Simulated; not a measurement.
## GaAs: polytypes and their gaps

Polytypes differ only in how the bilayers stack. How do gap and energy follow the share h of hexagonal layers?

Calculated with an electronic-structure code, PBEsol, PAW files of the set soft_1, cutoff 600 eV, Fermi–Dirac smearing 0.02 eV, k-mesh 10×10×10, no spin polarisation, no spin-orbit coupling in one row; meshes follow the cell at fixed spacing.

| polytype | h | atoms | space group | in-plane a (Å) | gap (eV) | lowest empty level | energy above the first row (meV a formula unit) |
| --- | --- | --- | --- | --- | --- | --- | --- |
| 3C | 0 | 2 | F-43m | 4.0015 | 0.424 | at Γ | 0.0 |
| 8H | 0.25 | 16 | P6_3mc | 3.9983 | 0.425 | at Γ | 4.1 |
| 15R | 0.4 | 10 | R3m | 3.9962 | 0.428 | at Γ | 7.1 |
| 4H | 0.5 | 8 | P6_3mc | 3.9946 | 0.433 | at Γ | 9.4 |
| 9R | 0.6667 | 6 | R3m | 3.9926 | 0.428 | at Γ | 13.2 |
| 2H | 1 | 4 | P6_3mc | 3.9884 | 0.432 | at Γ | 21.3 |

**Question.** Estimate the gap at h = 0.3333, a row left out above.

The gap is fitted as a line in h, over h = 0, 0.25, 0.4 and 0.5. Rows of larger h or with the lowest empty level of another kind are set aside; among the rest its place may still shift.

A straight line through the 4 rows: the means are 0.2875 for h and 0.4275 for the gap, Σ(Δx)² = 0.1419 and ΣΔxΔy = 0.002325, so the slope is 0.002325/0.1419 = 0.01639 and the intercept 0.4275 − (0.01639)(0.2875) = 0.4228.

The line gives 0.428 eV. The run itself gives 0.427 eV, so the estimate misses by 0.001 eV, a rounding's worth.

With the withheld row included, the lowest energy is at h = 0, and all rows lie within 21.3 meV a formula unit; the meshes differ from cell to cell, so differences of a meV or two aren't resolved. Semilocal functionals give gaps that are too small, and the error differs from valley to valley, so the order of close valleys can be wrong too. Spin-orbit coupling, left out here, splits the valence top by 0.1 eV or more with such elements and lowers the gap.

Wall times in the study that this comes from, which may hold more runs than are used here (cell relaxation and bands, PBEsol, GaAs, cutoff 600 eV), on shared hosts:

| atoms | k-mesh | hardware | wall time |
| --- | --- | --- | --- |
| 2 | 10×10×10 | 4 threads of Arm Neoverse V2 | 9.2 s |
| 16 | 10×10×2 | 4 threads of Arm Neoverse N1 | 17 min |
| 12 | 10×10×2 | 4 threads of Arm Neoverse N1 | 6.8 min |
| 10 | 10×10×10 | 4 threads of Arm Neoverse N1 | 20 min |
| 8 | 10×10×3 | 4 threads of Arm Neoverse V1 | 97 s |
| 6 | 10×10×10 | 4 threads of Arm Neoverse V2 | 2.1 min |
| 4 | 10×10×5 | 4 threads of Arm Neoverse N1 | 70 s |
